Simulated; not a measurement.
# A defect in a wire: zigzag graphene nanoribbon (N = 4, H edges), Ni in place of one edge or surface C, part 3 of 5

Wanted: the relaxed defect and the transmission past it, beside the channels of the perfect wire.

DFT PBE, plane waves, PAW; relaxation of a wire's period (the session's first sound run).

So far, conductance of the lead as this run defines it (G₀): step 3 (the wire at its relaxed period) 1.00.

## 4. Relaxation of the scattering region

This step: DFT PBE, plane waves, PAW; relaxation of a junction in a wire, ends held.

System of this step: zigzag graphene nanoribbon (N = 4, H edges), Ni in place of one edge or surface C. The cell holds 90 atoms: 18 H, 71 C and 1 Ni. Cell: a = 16.240 Å, b = 7.000 Å, c = 22.162 Å, α = 90.0°, β = 90.0°, γ = 90.0°. Regions: held atoms, 60 atoms (12 H and 48 C); free atoms, 30 atoms (6 H, 23 C and 1 Ni). Vacuum lies along a and b. The structure's axis is c.

30 atoms at the defect are free to relax, while 60 stay where the perfect wire has them, so that the ends still repeat as a lead. The cutoff is set under the files' recommended one to save time.

Input file input.yaml:

```yaml
crystal:
  lattice:
    - [16.24, 0.0, 0.0]
    - [0.0, 7.0, 0.0]
    - [0.0, 0.0, 22.1619197363]
  atoms:
    - { symbol: H, position: [0.214140591, 0.5, 0.0] }
    - { symbol: C, position: [0.28138975, 0.5, 0.0], spin: 0.13 }
    - { symbol: C, position: [0.455769518, 0.5, 0.0] }
    - { symbol: C, position: [0.544230482, 0.5, 0.0] }
    - { symbol: C, position: [0.71861025, 0.5, 0.0], spin: 0.13 }
    - { symbol: H, position: [0.785859409, 0.5, 0.0] }
    - { symbol: C, position: [0.323314937, 0.5, 0.055555556] }
    - { symbol: C, position: [0.412337967, 0.5, 0.055555556] }
    - { symbol: C, position: [0.587662033, 0.5, 0.055555556] }
    - { symbol: C, position: [0.676685063, 0.5, 0.055555556] }
    - { symbol: H, position: [0.214140591, 0.5, 0.111111111] }
    - { symbol: C, position: [0.28138975, 0.5, 0.111111111], spin: 0.13 }
    - { symbol: C, position: [0.455769518, 0.5, 0.111111111] }
    - { symbol: C, position: [0.544230482, 0.5, 0.111111111] }
    - { symbol: C, position: [0.71861025, 0.5, 0.111111111], spin: 0.13 }
    - { symbol: H, position: [0.785859409, 0.5, 0.111111111] }
    - { symbol: C, position: [0.323314937, 0.5, 0.166666667] }
    - { symbol: C, position: [0.412337967, 0.5, 0.166666667] }
    - { symbol: C, position: [0.587662033, 0.5, 0.166666667] }
    - { symbol: C, position: [0.676685063, 0.5, 0.166666667] }
    - { symbol: H, position: [0.214140591, 0.5, 0.222222222] }
    - { symbol: C, position: [0.28138975, 0.5, 0.222222222], spin: 0.13 }
    - { symbol: C, position: [0.455769518, 0.5, 0.222222222] }
    - { symbol: C, position: [0.544230482, 0.5, 0.222222222] }
    - { symbol: C, position: [0.71861025, 0.5, 0.222222222], spin: 0.13 }
    - { symbol: H, position: [0.785859409, 0.5, 0.222222222] }
    - { symbol: C, position: [0.323314937, 0.5, 0.277777778] }
    - { symbol: C, position: [0.412337967, 0.5, 0.277777778] }
    - { symbol: C, position: [0.587662033, 0.5, 0.277777778] }
    - { symbol: C, position: [0.676685063, 0.5, 0.277777778] }
    - { symbol: H, position: [0.214140591, 0.5, 0.333333333] }
    - { symbol: C, position: [0.28138975, 0.5, 0.333333333], spin: 0.13 }
    - { symbol: C, position: [0.455769518, 0.5, 0.333333333] }
    - { symbol: C, position: [0.544230482, 0.5, 0.333333333] }
    - { symbol: C, position: [0.71861025, 0.5, 0.333333333], spin: 0.13 }
    - { symbol: H, position: [0.785859409, 0.5, 0.333333333] }
    - { symbol: C, position: [0.323314937, 0.5, 0.388888889] }
    - { symbol: C, position: [0.412337967, 0.5, 0.388888889] }
    - { symbol: C, position: [0.587662033, 0.5, 0.388888889] }
    - { symbol: C, position: [0.676685063, 0.5, 0.388888889] }
    - { symbol: H, position: [0.214140591, 0.5, 0.444444444] }
    - { symbol: C, position: [0.28138975, 0.5, 0.444444444], spin: 0.13 }
    - { symbol: C, position: [0.455769518, 0.5, 0.444444444] }
    - { symbol: C, position: [0.544230482, 0.5, 0.444444444] }
    - { symbol: Ni, position: [0.71861025, 0.571428571, 0.444444444], spin: 1.0 }
    - { symbol: H, position: [0.785859409, 0.5, 0.444444444] }
    - { symbol: C, position: [0.323314937, 0.5, 0.5] }
    - { symbol: C, position: [0.412337967, 0.5, 0.5] }
    - { symbol: C, position: [0.587662033, 0.5, 0.5] }
    - { symbol: C, position: [0.676685063, 0.5, 0.5] }
    - { symbol: H, position: [0.214140591, 0.5, 0.555555556] }
    - { symbol: C, position: [0.28138975, 0.5, 0.555555556], spin: 0.13 }
    - { symbol: C, position: [0.455769518, 0.5, 0.555555556] }
    - { symbol: C, position: [0.544230482, 0.5, 0.555555556] }
    - { symbol: C, position: [0.71861025, 0.5, 0.555555556], spin: 0.13 }
    - { symbol: H, position: [0.785859409, 0.5, 0.555555556] }
    - { symbol: C, position: [0.323314937, 0.5, 0.611111111] }
    - { symbol: C, position: [0.412337967, 0.5, 0.611111111] }
    - { symbol: C, position: [0.587662033, 0.5, 0.611111111] }
    - { symbol: C, position: [0.676685063, 0.5, 0.611111111] }
    - { symbol: H, position: [0.214140591, 0.5, 0.666666667] }
    - { symbol: C, position: [0.28138975, 0.5, 0.666666667], spin: 0.13 }
    - { symbol: C, position: [0.455769518, 0.5, 0.666666667] }
    - { symbol: C, position: [0.544230482, 0.5, 0.666666667] }
    - { symbol: C, position: [0.71861025, 0.5, 0.666666667], spin: 0.13 }
    - { symbol: H, position: [0.785859409, 0.5, 0.666666667] }
    - { symbol: C, position: [0.323314937, 0.5, 0.722222222] }
    - { symbol: C, position: [0.412337967, 0.5, 0.722222222] }
    - { symbol: C, position: [0.587662033, 0.5, 0.722222222] }
    - { symbol: C, position: [0.676685063, 0.5, 0.722222222] }
    - { symbol: H, position: [0.214140591, 0.5, 0.777777778] }
    - { symbol: C, position: [0.28138975, 0.5, 0.777777778], spin: 0.13 }
    - { symbol: C, position: [0.455769518, 0.5, 0.777777778] }
    - { symbol: C, position: [0.544230482, 0.5, 0.777777778] }
    - { symbol: C, position: [0.71861025, 0.5, 0.777777778], spin: 0.13 }
    - { symbol: H, position: [0.785859409, 0.5, 0.777777778] }
    - { symbol: C, position: [0.323314937, 0.5, 0.833333333] }
    - { symbol: C, position: [0.412337967, 0.5, 0.833333333] }
    - { symbol: C, position: [0.587662033, 0.5, 0.833333333] }
    - { symbol: C, position: [0.676685063, 0.5, 0.833333333] }
    - { symbol: H, position: [0.214140591, 0.5, 0.888888889] }
    - { symbol: C, position: [0.28138975, 0.5, 0.888888889], spin: 0.13 }
    - { symbol: C, position: [0.455769518, 0.5, 0.888888889] }
    - { symbol: C, position: [0.544230482, 0.5, 0.888888889] }
    - { symbol: C, position: [0.71861025, 0.5, 0.888888889], spin: 0.13 }
    - { symbol: H, position: [0.785859409, 0.5, 0.888888889] }
    - { symbol: C, position: [0.323314937, 0.5, 0.944444444] }
    - { symbol: C, position: [0.412337967, 0.5, 0.944444444] }
    - { symbol: C, position: [0.587662033, 0.5, 0.944444444] }
    - { symbol: C, position: [0.676685063, 0.5, 0.944444444] }
magnetization:
  spin_polarized: true
kpoints:
  mp_grid: { grid: [1, 1, 2] }
scf:
  occupations: { method: fermi_dirac, width: 0.1 }
hamiltonian:
  xc: pbe
relax:
  constraints:
    - { sites: [0, 1, 2, 3, 4, 5, 6, 7, 8, 9, 10, 11, 12, 13, 14, 15, 16, 17, 18, 19, 20, 21, 22, 23, 24, 25, 26, 27, 28, 29, 60, 61, 62, 63, 64, 65, 66, 67, 68, 69, 70, 71, 72, 73, 74, 75, 76, 77, 78, 79, 80, 81, 82, 83, 84, 85, 86, 87, 88, 89] }
  f_tol: 0.06
  max_steps: 35
basis:
  ecutwfc: "350 eV"
```

The run is started by

```sh
$ dft run input.yaml --threads 4 --pin off --max-ram 16384MiB --backend cpu --events-out ev --progress --plain --runs-dir out
```

Numbers of over 12 decimals in the logs are rounded to 6 here.

Output:

```text
[...]
Warning: crystal.symmetry: narrowed to the stabiliser of the relax constraints — unitary ops 2 → 1; lowered at sites 26, 27, 28, 29, 56, 57, 58, 59 (the operations that carried what is held of a site onto what its image site leaves free; the constrained walk keeps no symmetry that its constraints do not admit)
[...]
Crystal: 90 atoms, lattice volume = 2519.367 Å³
Basis set: ecut = 350 eV, 37467 PW (Γ), exchange–correlation on 200×90×288 points (8 copies of the dense FFT grid, shifted against one another)
Bands: 252, of which v1, the nominal top of the filled ones, is band 160 counted from 1 (159 counted from 0)
Symmetry: 1 space group operations
k-points: 2
[...]
Starting moments: Σ|m| = 3.21 μB on 18 of 90 sites
[...]
SCF iter   1: F=—  HF=-23980.123058 eV  |F-HF|=—  |Δ(HF+E_count)|=         —  Δρ=3.69e-2 (↑3.68e-2 ↓3.69e-2)  dr2=1.38e2  dr2_m=1.35e0  M=0.671 μB ∫|m|=1.278 μB  β_m=0.30  ethr=3.10e-3  ⟨swp⟩=6.0  Hψ=4689  notcnv=0  defer=208
[...]
SCF iter  22: F=—  HF=-23927.978479 eV  |F-HF|=—  |Δ(HF+E_count)|=   1.34e-3  Δρ=3.72e-4 (↑3.60e-4 ↓3.72e-4)  dr2=1.53e-2  dr2_m=2.11e-3  M=1.659 μB ∫|m|=2.488 μB  β_m=0.30  ethr=4.94e-8  ⟨swp⟩=2.0  Hψ=1411  notcnv=0  defer=288
[...]
spin-set hold released at iteration 22 (site moments' squared step at or under half its running peak, from the soft ceiling on): the magnetisation degrees of freedom join the quasi-Newton model from the next iteration; the mixer history was flushed
SCF iter  23: F=—  HF=-23927.979266 eV  |F-HF|=—  |Δ(HF+E_count)|=   7.87e-4  Δρ=3.55e-4 (↑3.16e-4 ↓3.55e-4)  dr2=1.05e-2  dr2_m=1.95e-3  M=1.671 μB ∫|m|=2.568 μB  β_m=0.25  ethr=4.94e-8  ⟨swp⟩=2.5  Hψ=1359  notcnv=0  defer=288
[...]
SCF iter  34: F=-23927.996354 eV  HF=-23927.996355 eV  |F-HF|=1.59e-6  |Δ(HF+E_count)|=   2.86e-7  Δρ=6.41e-6 (↑6.41e-6 ↓3.91e-6)  dr2=2.43e-6  dr2_m=3.12e-7  M=1.605 μB ∫|m|=4.381 μB  ethr=6.72e-9  ⟨swp⟩=3.0  Hψ=2121  notcnv=0
SCF 1 converged in 34 iterations: F = -23927.996354 eV  dr2 = 2.43e-6
[...]
relax step   1: F+E_penalty+E_count = -23927.99635374 eV  Δ(F+E_penalty+E_count) = +0.000e0 eV  max|allowed force component| = 1.311e1 eV/Å  Δτ_max = 0.0000 Å  (34 SCF iters, dr2 threshold 9.00e-5 eV, accepted)
[...]
SCF iter  12: F=-23930.702153 eV  HF=-23930.702154 eV  |F-HF|=1.29e-6  |Δ(HF+E_count)|=   3.90e-6  Δρ=9.64e-6 (↑9.64e-6 ↓6.36e-6)  dr2=3.85e-6  dr2_m=7.77e-7  M=1.756 μB ∫|m|=4.800 μB  ethr=7.64e-10  ⟨swp⟩=1.0  Hψ=2458  notcnv=0
the starting moments were not kept: 4 of 18 ended reversed and 10 kept their direction, counting a site from 0.1 of the cell's largest site moment. The largest reversed, site 4 (counted from 0, in the order of the report's site_moments_mub), started with +0.13 μB and closes at -3.3e-2 μB in its sphere.
SCF 2 converged in 12 iterations: F = -23930.702153 eV  dr2 = 3.85e-6
relax step   2: F+E_penalty+E_count = -23930.70215312 eV  Δ(F+E_penalty+E_count) = -2.706e0 eV  max|allowed force component| = 6.891e0 eV/Å  Δτ_max = 0.1585 Å  (12 SCF iters, dr2 threshold 1.00e-4 eV, accepted)
[...]
SCF iter  11: F=-23932.220642 eV  HF=-23932.220649 eV  |F-HF|=7.39e-6  |Δ(HF+E_count)|=   3.37e-5  Δρ=1.33e-5 (↑1.29e-5 ↓1.33e-5)  dr2=1.88e-5  dr2_m=1.03e-6  M=1.905 μB ∫|m|=5.184 μB  ethr=3.13e-8  ⟨swp⟩=2.0  Hψ=2807  notcnv=0
[...]
SCF 3 converged in 11 iterations: F = -23932.220642 eV  dr2 = 1.88e-5
[...]
relax step   3: F+E_penalty+E_count = -23932.22064152 eV  Δ(F+E_penalty+E_count) = -1.518e0 eV  max|allowed force component| = 2.112e0 eV/Å  Δτ_max = 0.1949 Å  (11 SCF iters, dr2 threshold 1.00e-4 eV, accepted)
[... from here on, the SCF cycles and remarks between the steps are left out ...]
relax step   4: F+E_penalty+E_count = -23932.60203193 eV  Δ(F+E_penalty+E_count) = -3.814e-1 eV  max|allowed force component| = 7.488e-1 eV/Å  Δτ_max = 0.1949 Å  (10 SCF iters, dr2 threshold 1.00e-4 eV, accepted)
relax step   5: F+E_penalty+E_count = -23932.75293110 eV  Δ(F+E_penalty+E_count) = -1.509e-1 eV  max|allowed force component| = 4.504e-1 eV/Å  Δτ_max = 0.2000 Å  (13 SCF iters, dr2 threshold 5.27e-5 eV, accepted)
relax step   6: F+E_penalty+E_count = -23932.82921575 eV  Δ(F+E_penalty+E_count) = -7.628e-2 eV  max|allowed force component| = 3.413e-1 eV/Å  Δτ_max = 0.1623 Å  (12 SCF iters, dr2 threshold 2.55e-5 eV, accepted)
relax step   7: F+E_penalty+E_count = -23932.79922737 eV  Δ(F+E_penalty+E_count) = +2.999e-2 eV  max|allowed force component| = 1.143e0 eV/Å  Δτ_max = 0.2000 Å  (12 SCF iters, dr2 threshold 4.22e-5 eV, rejected (line search))
relax step   8: F+E_penalty+E_count = -23932.85345247 eV  Δ(F+E_penalty+E_count) = -2.424e-2 eV  max|allowed force component| = 9.832e-2 eV/Å  Δτ_max = 0.0974 Å  (24 SCF iters, accepted)
relax step   9: F+E_penalty+E_count = -23932.86473150 eV  Δ(F+E_penalty+E_count) = -1.128e-2 eV  max|allowed force component| = 1.093e-1 eV/Å  Δτ_max = 0.0957 Å  (17 SCF iters, accepted)
relax step  10: F+E_penalty+E_count = -23932.87872322 eV  Δ(F+E_penalty+E_count) = -1.399e-2 eV  max|allowed force component| = 1.230e-1 eV/Å  Δτ_max = 0.1454 Å  (20 SCF iters, accepted)
relax step  11: F+E_penalty+E_count = -23932.90152474 eV  Δ(F+E_penalty+E_count) = -2.280e-2 eV  max|allowed force component| = 1.074e-1 eV/Å  Δτ_max = 0.1960 Å  (14 SCF iters, dr2 threshold 1.51e-5 eV, accepted)
relax step  12: F+E_penalty+E_count = -23932.89658910 eV  Δ(F+E_penalty+E_count) = +4.936e-3 eV  max|allowed force component| = 2.764e-1 eV/Å  Δτ_max = 0.1925 Å  (13 SCF iters, dr2 threshold 8.81e-6 eV, rejected (line search))
relax step  13: F+E_penalty+E_count = -23932.91448265 eV  Δ(F+E_penalty+E_count) = -1.296e-2 eV  max|allowed force component| = 8.296e-2 eV/Å  Δτ_max = 0.0963 Å  (14 SCF iters, accepted)
relax step  14: F+E_penalty+E_count = -23932.90512758 eV  Δ(F+E_penalty+E_count) = +9.355e-3 eV  max|allowed force component| = 5.736e-1 eV/Å  Δτ_max = 0.1000 Å  (10 SCF iters, dr2 threshold 4.10e-6 eV, rejected (line search))
SCF iter   1: F=—  HF=-23932.931370 eV  |F-HF|=—  |Δ(HF+E_count)|=         —  Δρ=1.57e-3 (↑1.49e-3 ↓1.57e-3)  dr2=9.31e-2  dr2_m=1.06e-2  M=1.614 μB ∫|m|=4.315 μB  β_m=0.30  ethr=3.14e-4  ⟨swp⟩=4.0  Hψ=2201  notcnv=0  defer=166
[...]
atom   3  C      0.04572551     0.00001555    -0.01472653
  atom   4  C     -0.06420241     0.00000626    -0.03746187
  atom   5  C     -0.01068492    -0.00005082     0.01074974
  atom   6  H      0.03678652     0.00000238     0.00044047
  atom   7  C      0.04452695     0.00002308    -0.00030006
  atom   8  C     -0.02826071     0.00003620     0.02021729
  atom   9  C     -0.00385368     0.00007889     0.07842450
  atom  10  C     -0.03958001     0.00029110    -0.02843101
  atom  11  H     -0.03659298    -0.00003943     0.00155354
  atom  12  C      0.00543060     0.00016579     0.00298499
  atom  13  C      0.04562018    -0.00001455    -0.03667054
  atom  14  C     -0.04983730     0.00033249    -0.09934724
  atom  15  C     -0.03595437     0.00026153     0.10478720
  atom  16  H      0.03738903    -0.00009606     0.00337607
  atom  17  C      0.05789630    -0.00016266    -0.00232598
  atom  18  C     -0.03861573    -0.00071837     0.02433431
  atom  19  C      0.04788432    -0.00130842     0.10667233
  atom  20  C     -0.14731611    -0.00329553    -0.20506407
  atom  21  H     -0.03508877     0.00022436     0.00372876
  atom  22  C     -0.01630853    -0.00227337     0.01658810
  atom  23  C      0.04001746    -0.00173769    -0.02618994
  atom  24  C     -0.02707988    -0.00604043    -0.12060244
  atom  25  C     -0.08314423    -0.00630943     0.51291263
  atom  26  H      0.03688950     0.00200739     0.01000294
  atom  27  C      0.07590791     0.00020170     0.04204360
  atom  28  C      0.02310448     0.00792768     0.03785540
  atom  29  C      0.26130496     0.01014453     0.05606427
  atom  30  C     -0.06698432     0.02440737    -0.57698312
  atom  31  H     -0.00000359     0.00041481    -0.00073008
  atom  32  C     -0.00029657     0.00042157    -0.00010664
  atom  33  C     -0.00017264     0.00149048    -0.00048096
  atom  34  C      0.00583766    -0.00631053    -0.00324446
  atom  35  C     -0.00864243    -0.01588266    -0.03946773
  atom  36  H     -0.00109837     0.00223537     0.01084554
  atom  37  C     -0.00001433    -0.00276406     0.00048105
  atom  38  C      0.00149761     0.00147582     0.00107079
  atom  39  C     -0.00378626     0.00724756     0.00589865
  atom  40  C      0.02141882    -0.00774820     0.01152359
[...]
atom  79  C     -0.00133105     0.00008026    -0.08089314
  atom  80  C     -0.04189505     0.00069157     0.03381630
  atom  81  H     -0.03726212     0.00000210    -0.00045757
  atom  82  C      0.01307611     0.00002046    -0.00088238
  atom  83  C      0.04594500     0.00008713     0.01511358
  atom  84  C     -0.06420288     0.00011416     0.04133235
  atom  85  C     -0.01164346     0.00031885    -0.01075087
  atom  86  H      0.03680962     0.00002160    -0.00048004
  atom  87  C      0.04049179     0.00000764     0.00016563
  atom  88  C     -0.02527142     0.00000257    -0.00021672
  atom  89  C     -0.01769208     0.00002705    -0.00176012
  atom  90  C     -0.00520343    -0.00011873    -0.00035595
  max |Σ_I F_I| component: 4.03e-4 eV/Å
--- Relaxed structure (15 steps of the walk, 12 accepted, 0 SCFs on fresh bases) ---
  F+E_penalty+E_count = -23932.91905834 eV   max|allowed force component| = 3.947e-2 eV/Å
  atoms:
    - { symbol: H, position: [0.214140591, 0.500000, -5.5555539798154047e-11] }
    - { symbol: C, position: [0.28138975, 0.500000, -5.5555539798154047e-11] }
    - { symbol: C, position: [0.455769518, 0.500000, -5.5555539798154047e-11] }
    - { symbol: C, position: [0.544230482, 0.500000, -5.5555539798154047e-11] }
    - { symbol: C, position: [0.71861025, 0.500000, -5.5555539798154047e-11] }
    - { symbol: H, position: [0.785859409, 0.500000, -5.5555539798154047e-11] }
    - { symbol: C, position: [0.323314937, 0.500000, 0.055556] }
    - { symbol: C, position: [0.412338, 0.500000, 0.055556] }
    - { symbol: C, position: [0.587662033, 0.500000, 0.055556] }
    - { symbol: C, position: [0.676685063, 0.500000, 0.055556] }
    - { symbol: H, position: [0.214140591, 0.500000, 0.111111] }
    - { symbol: C, position: [0.28138975, 0.500000, 0.111111] }
    - { symbol: C, position: [0.455769518, 0.500000, 0.111111] }
    - { symbol: C, position: [0.544230482, 0.500000, 0.111111] }
    - { symbol: C, position: [0.71861025, 0.500000, 0.111111] }
    - { symbol: H, position: [0.785859409, 0.500000, 0.111111] }
    - { symbol: C, position: [0.323314937, 0.500000, 0.166667] }
    - { symbol: C, position: [0.412338, 0.500000, 0.166667] }
    - { symbol: C, position: [0.587662033, 0.500000, 0.166667] }
    - { symbol: C, position: [0.676685063, 0.500000, 0.166667] }
    - { symbol: H, position: [0.214140591, 0.500000, 0.222222] }
    - { symbol: C, position: [0.28138975, 0.500000, 0.222222] }
    - { symbol: C, position: [0.455769518, 0.500000, 0.222222] }
    - { symbol: C, position: [0.544230482, 0.500000, 0.222222] }
    - { symbol: C, position: [0.71861025, 0.500000, 0.222222] }
    - { symbol: H, position: [0.785859409, 0.500000, 0.222222] }
    - { symbol: C, position: [0.323314937, 0.500000, 0.277778] }
    - { symbol: C, position: [0.412338, 0.500000, 0.277778] }
    - { symbol: C, position: [0.587662033, 0.500000, 0.277778] }
    - { symbol: C, position: [0.676685063, 0.500000, 0.277778] }
    - { symbol: H, position: [0.214242, 0.499947, 0.333705] }
    - { symbol: C, position: [0.281547, 0.500097, 0.333455] }
    - { symbol: C, position: [0.456079, 0.500404, 0.333337] }
    - { symbol: C, position: [0.544481, 0.500585, 0.333351] }
    - { symbol: C, position: [0.718856, 0.500981, 0.334150] }
    - { symbol: H, position: [0.786508, 0.500731, 0.333829] }
    - { symbol: C, position: [0.323853, 0.500429, 0.388917] }
    - { symbol: C, position: [0.412797, 0.500697, 0.388905] }
    - { symbol: C, position: [0.588690, 0.501139, 0.388950] }
    - { symbol: C, position: [0.676411, 0.501259, 0.387868] }
    - { symbol: H, position: [0.214529, 0.500094, 0.444523] }
    - { symbol: C, position: [0.281834, 0.500394, 0.444484] }
    - { symbol: C, position: [0.456613, 0.501151, 0.444476] }
    - { symbol: C, position: [0.544770, 0.501462, 0.444506] }
    - { symbol: Ni, position: [0.757539, 0.498414, 0.444567] }
    - { symbol: H, position: [0.855165, 0.487807, 0.447191] }
    - { symbol: C, position: [0.323943, 0.500606, 0.500018] }
    - { symbol: C, position: [0.412894, 0.500963, 0.500043] }
    - { symbol: C, position: [0.588890, 0.501679, 0.500017] }
    - { symbol: C, position: [0.676710, 0.501978, 0.501427] }
    - { symbol: H, position: [0.214359, 0.500069, 0.555258] }
    - { symbol: C, position: [0.281663, 0.500306, 0.555472] }
[...]
- { symbol: H, position: [0.786438, 0.502542, 0.555511] }
[...]
- { symbol: H, position: [0.214140591, 0.500000, 0.666667] }
[...]
- { symbol: H, position: [0.785859409, 0.500000, 0.666667] }
[...]
- { symbol: H, position: [0.214140591, 0.500000, 0.777778] }
[...]
- { symbol: H, position: [0.785859409, 0.500000, 0.777778] }
    - { symbol: C, position: [0.323314937, 0.500000, 0.833333] }
    - { symbol: C, position: [0.412338, 0.500000, 0.833333] }
    - { symbol: C, position: [0.587662033, 0.500000, 0.833333] }
    - { symbol: C, position: [0.676685063, 0.500000, 0.833333] }
    - { symbol: H, position: [0.214140591, 0.500000, 0.888889] }
    - { symbol: C, position: [0.28138975, 0.500000, 0.888889] }
    - { symbol: C, position: [0.455769518, 0.500000, 0.888889] }
    - { symbol: C, position: [0.544230482, 0.500000, 0.888889] }
    - { symbol: C, position: [0.71861025, 0.500000, 0.888889] }
    - { symbol: H, position: [0.785859409, 0.500000, 0.888889] }
    - { symbol: C, position: [0.323314937, 0.500000, 0.944444] }
    - { symbol: C, position: [0.412338, 0.500000, 0.944444] }
    - { symbol: C, position: [0.587662033, 0.500000, 0.944444] }
    - { symbol: C, position: [0.676685063, 0.500000, 0.944444] }
[key lines of the parts left out:]
SCF converged after 12 iterations
Magnetization: 1.6108 μB (160.8054 up, 159.1946 down)
Free energy (F): -23932.919058 eV
Fermi energy:    -1.277434 eV
```

It took 17 min on 4 threads of Arm Neoverse V1, shared host; peak memory 7.4 GiB; 65 min of CPU time.

[end of part 3 of 5]

[Logs are printed without paths, hosts, clocks, repeated set-up lines and the standing remarks that a program may print on its own settings, such as how far it seeks lower states.]

[Hosts, paths, dates, database ids (printed as entryN), source tags and the programs' standing remarks are cut or masked in the printed files.]
